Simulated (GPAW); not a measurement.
# Screening of a field by 2H-TaSSe monolayer

Wanted: the out-of-plane polarisability of 2H-TaSSe monolayer.

Calculated with GPAW 26.7.0; GPAW, PAW setups; layer in a repeated cell with vacuum, relaxation of atoms and in-plane cell, in the first sound run; inputs show where later runs differ.

This is a report of a sequence of runs, with most program output left out.

**1. The structure**

The cell holds 3 atoms: 1 Se, 1 Ta and 1 S. Cell: a = 3.405 Å, b = 3.405 Å, c = 19.625 Å, α = 90.0°, β = 90.0°, γ = 120.0°. Vacuum lies along c.

Coordinates:

```
Se Ta S
1.0
     3.40500    0.00000    0.00000
    -1.70250    2.94882    0.00000
     0.00000    0.00000   19.62450
Se Ta S
1 1 1
Cartesian
  0.0000 1.9659 8.0000
  0.0000 0.0000 9.9230
  0.0000 1.9659 11.6245
```

**2. Relaxing the atoms**

The atoms are relaxed first, since the surface dipole, and with it the work function, follows the positions of the outer layers.

Input file run.py:

```python
import json
import numpy as np
from ase import Atoms
from ase.filters import FrechetCellFilter
from ase.optimize import BFGS
from gpaw import GPAW, PW

slab = Atoms(
    ['Se', 'Ta', 'S'],
    positions=[
        [-0.00000, 1.96588, 8.00000],
        [0.00000, 0.00000, 9.92297],
        [-0.00000, 1.96588, 11.62454]],
    cell=[[3.405, 0.0, 0.0], [-1.7025, 2.94882, 0.0], [0.0, 0.0, 19.6245]],
    pbc=[True, True, True])

slab.calc = GPAW(mode=PW(600), xc='PBE', kpts={'size': (9, 9, 1), 'gamma': True},
                 occupations={'name': 'fermi-dirac', 'width': 0.05}, nbands='160%',
                 convergence={'density': 1e-05}, maxiter=200,
                 symmetry={'tolerance': 1e-3}, txt='slab.txt')
result = {}
# The in-plane cell is free; stress needs a cell that repeats along all three vectors
path = []
opt = BFGS(FrechetCellFilter(slab, mask=[1, 1, 0, 0, 0, 1]), maxstep=0.2)
opt.attach(lambda: path.append((slab.get_potential_energy(), slab.positions.tolist(), slab.get_forces().tolist())))
result['relaxed'] = bool(opt.run(fmax=0.02, steps=45))
result['path'] = path
result['cell'] = slab.cell.tolist()
print('in-plane lattice', slab.cell.cellpar().round(4)[[0, 1, 5]])
energy = slab.get_potential_energy()
fermi = slab.calc.get_fermi_level()
v = slab.calc.get_electrostatic_potential().mean((0, 1)) - fermi
n = slab.calc.get_pseudo_density().mean((0, 1))
L = slab.cell[2, 2]
z = np.arange(len(v)) * L / len(v)
low, high = slab.positions[:, 2].min(), slab.positions[:, 2].max()
below, above = np.interp([low - 5.8, high + 5.8], z, v)
slopes = [np.interp(x, z, np.gradient(v, z)) for x in (low - 5.8, high + 5.8)]
eps = np.array([[slab.calc.get_eigenvalues(k, s) for k in range(len(slab.calc.get_ibz_k_points()))]
                for s in range(slab.calc.get_number_of_spins())]) - fermi
top, bottom = eps[eps < 0].max(), eps[eps > 0].min()
dipole = slab.get_dipole_moment()[2]
print(f'energy {energy:.4f} eV, Fermi level {fermi:.4f} eV, dipole {dipole:.5f} e A')
print(f'potential 5.8 A off the faces, from the Fermi level: lower {below:.4f} eV, upper {above:.4f} eV')
print(f'slope of the potential there: lower {slopes[0]:.5f}, upper {slopes[1]:.5f} eV/A')
print(f'nearest levels on the mesh: {top:.4f} and {bottom:.4f} eV')
print('magnetic moment', round(slab.get_magnetic_moment(), 3))
result.update(energy=energy, fermi=fermi, dipole=dipole, below=below, above=above, slopes=slopes, edges=[top, bottom],
              z=z.tolist(), v=v.tolist(), n=n.tolist(), positions=slab.positions.tolist(),
              forces=slab.get_forces(apply_constraint=False).tolist(), moments=slab.get_magnetic_moments().tolist())
json.dump(result, open('result.json', 'w'))
```

Command:

```console
OMP_NUM_THREADS=1 OPENBLAS_NUM_THREADS=1 python run.py
```

The job ended after 2.5 min (1 thread of INTEL XEON PLATINUM 8581C at 2.10GHz (Emerald Rapids), shared host; peak memory 0.32 GiB).

This step gave:

```yaml
dipole_along_the_normal: -0.01889 e·Å
levels_nearest_the_fermi_level_on_the_mesh: -0.03583, 0.007779 eV from the Fermi level
```

Table of electrostatic potential energy of an electron (without an applied field's), less the Fermi level, planar mean by z:

```tsv
z (Å)	electrostatic potential energy of an electron (without an applied field's), less the Fermi level, planar mean (eV)
0.0	5.61
0.5	5.60
1.0	5.59
1.5	5.58
2.0	5.58
2.5	5.57
3.0	5.56
3.5	5.55
4.0	5.54
4.5	5.53
5.0	5.52
5.5	5.50
6.0	5.44
6.5	5.19
7.0	4.09
7.5	-0.713
8.0	-15.0
8.5	-12.5
9.0	-4.45
9.5	-12.4
10.0	-19.4
10.5	-9.12
11.0	-8.12
11.5	-15.2
12.0	-1.38
12.5	4.21
13.0	5.42
13.5	5.65
14.0	5.70
14.5	5.70
15.0	5.69
15.5	5.68
16.0	5.67
16.5	5.66
17.0	5.66
17.5	5.65
18.0	5.64
18.5	5.63
19.0	5.62
19.5	5.61
```

Table of pseudo valence density, planar mean by z:

```tsv
z (Å)	pseudo valence density, planar mean (e/Å³)
4	8.2e-6
5	1.7e-4
6	0.00347
7	0.0705
8	0.282
9	0.396
10	1.13
11	0.466
12	0.285
13	0.0178
14	7.1e-4
15	3.1e-5
```

The relaxation lowered the energy of the cell by 0.527 eV (energies extrapolated to zero smearing; the optimiser's log prints free energies). The largest force left on a free atom is 0.011 eV/Å.

**3. The slab's potential**

With the geometry fixed, the planar mean of the potential gives the vacuum level on each side.

This step: GPAW, PAW setups; slab in vacuum (GPAW 26.7.0).

The cell differs from the one that the last finished run ended in (c 19.625 → 19.234 Å).

run.py, as its differences from that of step 2:

```diff
@@ -3,4 +3,2 @@
 from ase import Atoms
-from ase.filters import FrechetCellFilter
-from ase.optimize import BFGS
 from gpaw import GPAW, PW
@@ -10,21 +8,14 @@
     positions=[
-        [-0.00000, 1.96588, 8.00000],
-        [0.00000, 0.00000, 9.92297],
-        [-0.00000, 1.96588, 11.62454]],
-    cell=[[3.405, 0.0, 0.0], [-1.7025, 2.94882, 0.0], [0.0, 0.0, 19.6245]],
-    pbc=[True, True, True])
+        [-0.00000, 1.96823, 8.00000],
+        [-0.00000, 0.00000, 9.72529],
+        [-0.00000, 1.96823, 11.23414]],
+    cell=[[3.40907, 0.0, 0.0], [-1.70453, 2.95234, 0.0], [0.0, 0.0, 19.2341]],
+    pbc=[True, True, False])
 
-slab.calc = GPAW(mode=PW(600), xc='PBE', kpts={'size': (9, 9, 1), 'gamma': True},
+slab.calc = GPAW(mode=PW(400), xc='PBE', kpts={'size': (9, 9, 1), 'gamma': True},
                  occupations={'name': 'fermi-dirac', 'width': 0.05}, nbands='160%',
                  convergence={'density': 1e-05}, maxiter=200,
+                 poissonsolver={'dipolelayer': 'xy'},
                  symmetry={'tolerance': 1e-3}, txt='slab.txt')
 result = {}
-# The in-plane cell is free; stress needs a cell that repeats along all three vectors
-path = []
-opt = BFGS(FrechetCellFilter(slab, mask=[1, 1, 0, 0, 0, 1]), maxstep=0.2)
-opt.attach(lambda: path.append((slab.get_potential_energy(), slab.positions.tolist(), slab.get_forces().tolist())))
-result['relaxed'] = bool(opt.run(fmax=0.02, steps=45))
-result['path'] = path
-result['cell'] = slab.cell.tolist()
-print('in-plane lattice', slab.cell.cellpar().round(4)[[0, 1, 5]])
 energy = slab.get_potential_energy()
```

The job ended after 13 s (1 thread; peak memory 0.18 GiB).

Numbers from this step:

| Item | Value |
| --- | --- |
| dipole along the normal | -0.01376 e·Å |
| levels nearest the Fermi level on the mesh | -0.03602, 0.007770 eV from the Fermi level |
| upper work function | 5.737 eV |
| lower work function | 5.489 eV |

Table of electrostatic potential energy of an electron (without an applied field's), less the Fermi level, planar mean by z:

z (Å), electrostatic potential energy of an electron (without an applied field's), less the Fermi level, planar mean (eV) and a bar from the least value:
```
      0.0        5.6 ##############################
      0.5        5.5 ##############################
      1.0        5.5 ##############################
      1.5        5.5 ##############################
      2.0        5.5 ##############################
      2.5        5.5 ##############################
      3.0        5.5 ##############################
      3.5        5.5 ##############################
      4.0        5.5 ##############################
      4.5        5.5 ##############################
      5.0        5.5 ##############################
      5.5        5.5 ##############################
      6.0        5.4 ##############################
      6.5        4.9 #############################
      7.0        2.9 ###########################
      7.5       -5.1 #################
      8.0      -18.5 
      8.5       -7.4 ##############
      9.0       -6.0 ###############
      9.5      -17.2 ##
     10.0      -16.1 ###
     10.5       -6.6 ###############
     11.0      -12.5 #######
     11.5       -9.9 ###########
     12.0        1.8 #########################
     12.5        4.9 #############################
     13.0        5.6 ##############################
     13.5        5.7 ##############################
     14.0        5.7 ##############################
     14.5        5.7 ##############################
     15.0        5.7 ##############################
     15.5        5.7 ##############################
     16.0        5.7 ##############################
     16.5        5.7 ##############################
     17.0        5.7 ##############################
     17.5        5.7 ##############################
     18.0        5.7 ##############################
     18.5        5.7 ##############################
     19.0        5.7 ##############################
```

Pseudo valence density, planar mean against z:

z (Å), pseudo valence density, planar mean (e/Å³) and a bar from the least value:
```
     0.00       0.00 
     0.43       0.00 
     1.07       0.00 
     1.50       0.00 
     2.14       0.00 
     2.56       0.00 
     2.99       0.00 
     3.63       0.00 
     4.06       0.00 
     4.70       0.00 
     5.13       0.00 
     5.56       0.00 
     6.20       0.01 
     6.63       0.04 #
     7.27       0.23 ######
     7.69       0.35 #########
     8.12       0.26 #######
     8.76       0.39 ###########
     9.19       0.53 ##############
     9.83       1.12 ##############################
    10.26       0.57 ###############
    10.90       0.46 ############
    11.33       0.35 #########
    11.75       0.31 ########
    12.40       0.06 ##
    12.82       0.02 
    13.46       0.00 
    13.89       0.00 
    14.32       0.00 
    14.96       0.00 
    15.39       0.00 
    16.03       0.00 
    16.46       0.00 
    16.88       0.00 
    17.52       0.00 
    17.95       0.00 
    18.59       0.00 
    19.02       0.00
```

The potential is flat to 2.6e-5 eV/Å where it is read, so the vacuum is wide enough.

**4. Field on**

A uniform field along the normal polarises the slab; the atoms stay fixed, so this is the electronic response alone.

run.py, as its differences from that of step 3:

```diff
@@ -4,2 +4,3 @@
 from gpaw import GPAW, PW
+from gpaw.external import ConstantElectricField
 
@@ -18,2 +19,3 @@
                  poissonsolver={'dipolelayer': 'xy'},
+                 external=ConstantElectricField(-0.2, [0, 0, 1]),
                  symmetry={'tolerance': 1e-3}, txt='slab.txt')
```

Elapsed: 36 s, on 1 thread; peak memory 0.26 GiB.

This step gave:

```
dipole along the normal                                         : -0.07290 e·Å
levels nearest the Fermi level on the mesh                      : -0.03471, 0.008364 eV from the Fermi level
potential below the slab, the applied field's own ramp left out : 4.948 eV from the Fermi level
potential above the slab, the applied field's own ramp left out : 6.259 eV from the Fermi level
```

Electrostatic potential energy of an electron (without an applied field's), less the Fermi level, planar mean against z:

z (Å), electrostatic potential energy of an electron (without an applied field's), less the Fermi level, planar mean (eV) and a bar from the least value:
```
      0.0        5.6 #############################
      0.5        4.9 ############################
      1.0        4.9 ############################
      1.5        4.9 ############################
      2.0        4.9 ############################
      2.5        4.9 ############################
      3.0        4.9 ############################
      3.5        4.9 ############################
      4.0        4.9 ############################
      4.5        4.9 ############################
      5.0        4.9 ############################
      5.5        4.9 ############################
      6.0        4.8 ############################
      6.5        4.4 ############################
      7.0        2.5 #########################
      7.5       -5.5 ################
      8.0      -18.8 
      8.5       -7.6 #############
      9.0       -6.1 ###############
      9.5      -17.2 ##
     10.0      -16.1 ###
     10.5       -6.4 ###############
     11.0      -12.2 ########
     11.5       -9.6 ###########
     12.0        2.2 #########################
     12.5        5.4 #############################
     13.0        6.1 ##############################
     13.5        6.2 ##############################
     14.0        6.3 ##############################
     14.5        6.3 ##############################
     15.0        6.3 ##############################
     15.5        6.3 ##############################
     16.0        6.3 ##############################
     16.5        6.3 ##############################
     17.0        6.3 ##############################
     17.5        6.3 ##############################
     18.0        6.3 ##############################
     18.5        6.3 ##############################
     19.0        6.0 ##############################
```

The dipole is now -0.0729 e Å, against -0.014 in the run without a field.

**5. Field on**

run.py, as its differences from that of step 4:

```diff
@@ -19,3 +19,3 @@
                  poissonsolver={'dipolelayer': 'xy'},
-                 external=ConstantElectricField(-0.2, [0, 0, 1]),
+                 external=ConstantElectricField(-0.1, [0, 0, 1]),
                  symmetry={'tolerance': 1e-3}, txt='slab.txt')
```

It took 37 s on 1 thread; peak memory 0.25 GiB.

Numbers from this step:

```yaml
dipole_along_the_normal: -0.04337 e·Å
levels_nearest_the_fermi_level_on_the_mesh: -0.03535, 0.008063 eV from the Fermi level
potential_below_the_slab_the_applied_field_s_own_ramp_left_out: 5.218 eV from the Fermi level
potential_above_the_slab_the_applied_field_s_own_ramp_left_out: 5.998 eV from the Fermi level
```

Electrostatic potential energy of an electron (without an applied field's), less the Fermi level, planar mean against z:

```tsv
z (Å)	electrostatic potential energy of an electron (without an applied field's), less the Fermi level, planar mean (eV)
0.0	5.61
0.5	5.22
1.0	5.22
1.5	5.22
2.0	5.22
2.5	5.22
3.0	5.22
3.5	5.22
4.0	5.22
4.5	5.22
5.0	5.21
5.5	5.19
6.0	5.10
6.5	4.67
7.0	2.70
7.5	-5.33
8.0	-18.6
8.5	-7.46
9.0	-6.06
9.5	-17.2
10.0	-16.1
10.5	-6.46
11.0	-12.4
11.5	-9.74
12.0	1.97
12.5	5.17
13.0	5.83
13.5	5.96
14.0	5.99
14.5	6.00
15.0	6.00
15.5	6.00
16.0	6.00
16.5	6.00
17.0	6.00
17.5	6.00
18.0	6.00
18.5	6.00
19.0	5.86
```

The dipole is now -0.0434 e Å, against -0.014 in the run without a field.

**6. Field on**

run.py, as its differences from that of step 5:

```diff
@@ -19,3 +19,3 @@
                  poissonsolver={'dipolelayer': 'xy'},
-                 external=ConstantElectricField(-0.1, [0, 0, 1]),
+                 external=ConstantElectricField(-0.05, [0, 0, 1]),
                  symmetry={'tolerance': 1e-3}, txt='slab.txt')
```

The job ended after 34 s (1 thread; peak memory 0.26 GiB).

The electrostatic potential energy of an electron (without an applied field's), less the Fermi level, planar mean by z:

```tsv
z (Å)	electrostatic potential energy of an electron (without an applied field's), less the Fermi level, planar mean (eV)
0	5.61
1	5.35
2	5.35
3	5.35
4	5.35
5	5.35
6	5.23
7	2.81
8	-18.5
9	-6.03
10	-16.1
11	-12.4
12	1.86
13	5.70
14	5.86
15	5.87
16	5.87
17	5.87
18	5.87
19	5.78
```

**7. In a field**

run.py, as its differences from that of step 6:

```diff
@@ -19,3 +19,3 @@
                  poissonsolver={'dipolelayer': 'xy'},
-                 external=ConstantElectricField(-0.05, [0, 0, 1]),
+                 external=ConstantElectricField(0.05, [0, 0, 1]),
                  symmetry={'tolerance': 1e-3}, txt='slab.txt')
```

Run time: 37 s. Hardware: 1 thread; peak memory 0.26 GiB.

The electrostatic potential energy of an electron (without an applied field's), less the Fermi level, planar mean by z:

z (Å), electrostatic potential energy of an electron (without an applied field's), less the Fermi level, planar mean (eV) and a bar from the least value:
```
      0.0        5.6 ##############################
      0.5        5.6 ##############################
      1.0        5.6 ##############################
      1.5        5.6 ##############################
      2.0        5.6 ##############################
      2.5        5.6 ##############################
      3.0        5.6 ##############################
      3.5        5.6 ##############################
      4.0        5.6 ##############################
      4.5        5.6 ##############################
      5.0        5.6 ##############################
      5.5        5.6 ##############################
      6.0        5.5 ##############################
      6.5        5.1 #############################
      7.0        3.1 ###########################
      7.5       -5.0 #################
      8.0      -18.4 
      8.5       -7.3 ##############
      9.0       -6.0 ################
      9.5      -17.2 ##
     10.0      -16.2 ###
     10.5       -6.6 ###############
     11.0      -12.6 #######
     11.5      -10.0 ##########
     12.0        1.6 #########################
     12.5        4.8 #############################
     13.0        5.4 ##############################
     13.5        5.6 ##############################
     14.0        5.6 ##############################
     14.5        5.6 ##############################
     15.0        5.6 ##############################
     15.5        5.6 ##############################
     16.0        5.6 ##############################
     16.5        5.6 ##############################
     17.0        5.6 ##############################
     17.5        5.6 ##############################
     18.0        5.6 ##############################
     18.5        5.6 ##############################
     19.0        5.6 ##############################
```

[end of part 1 of 2]

[Logs are printed without paths, hosts, clocks, repeated set-up lines and the standing remarks that a program may print on its own settings, such as how far it seeks lower states.]

[Hosts, paths, dates, database ids (printed as entryN), source tags and the programs' standing remarks are cut or masked in the printed files.]
